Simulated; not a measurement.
Computed results, one entry a study.

```
! title: Simulated STM of Al(110) with every second atom of each close-packed row removed
! method: plane-wave DFT, PBE, built-in PAW; Tersoff-Hamann images (and 1 further level or step)
! program: unnamed code
! settings of one run: cutoff 420 eV, 16×10×1 k-mesh, smearing width 0.05 eV, surface Al(110) with every second atom of each close-packed row removed, biases (-0.3, -1, -2, 0.3, 1, 2) V, heights (3.5) Å
! cost: 4 runs, 5.6 min in all on 2 threads of Arm Neoverse N1, shared host (the runs of this entry)
! notes: The program’s warnings: xc potential rough in thin density. The in-plane cell was held at the value typed in, not relaxed.
! work function: 4.27 eV
! filled states, sample bias -0.3 V, setpoint the mean density at 3.5 Å: corrugation 1.6 Å, highest over Al
! filled states, sample bias -1 V, setpoint the mean density at 3.5 Å: corrugation 1.2 Å, highest over Al
! filled states, sample bias -2 V, setpoint the mean density at 3.5 Å: corrugation 1.1 Å, highest over Al
! empty states, sample bias +0.3 V, setpoint the mean density at 3.5 Å: corrugation 1.1 Å, highest over Al
! empty states, sample bias +1 V, setpoint the mean density at 3.5 Å: corrugation 0.94 Å, highest over Al
! empty states, sample bias +2 V, setpoint the mean density at 3.5 Å: corrugation 0.85 Å, highest over Al
CELL_PARAMETERS angstrom
4.05000 0.00000 0.00000
0.00000 5.72756 0.00000
0.00000 0.00000 22.72756
ATOMIC_POSITIONS crystal
Al 0.00000 0.00000 0.37400
Al 0.00000 0.50000 0.37400
Al 0.50000 0.25000 0.43700
Al 0.50000 0.75000 0.43700
Al 0.00000 0.00000 0.49816
Al 0.00000 0.50000 0.50184
Al 0.50000 0.25822 0.56455
Al 0.50000 0.74178 0.56455
Al 0.00000 0.00000 0.61796
```

[Logs are printed without paths, hosts, clocks, repeated set-up lines and the standing remarks that a program may print on its own settings, such as how far it seeks lower states.]

[Hosts, paths, dates, database ids (printed as entryN), source tags and the programs' standing remarks are cut or masked in the printed files.]
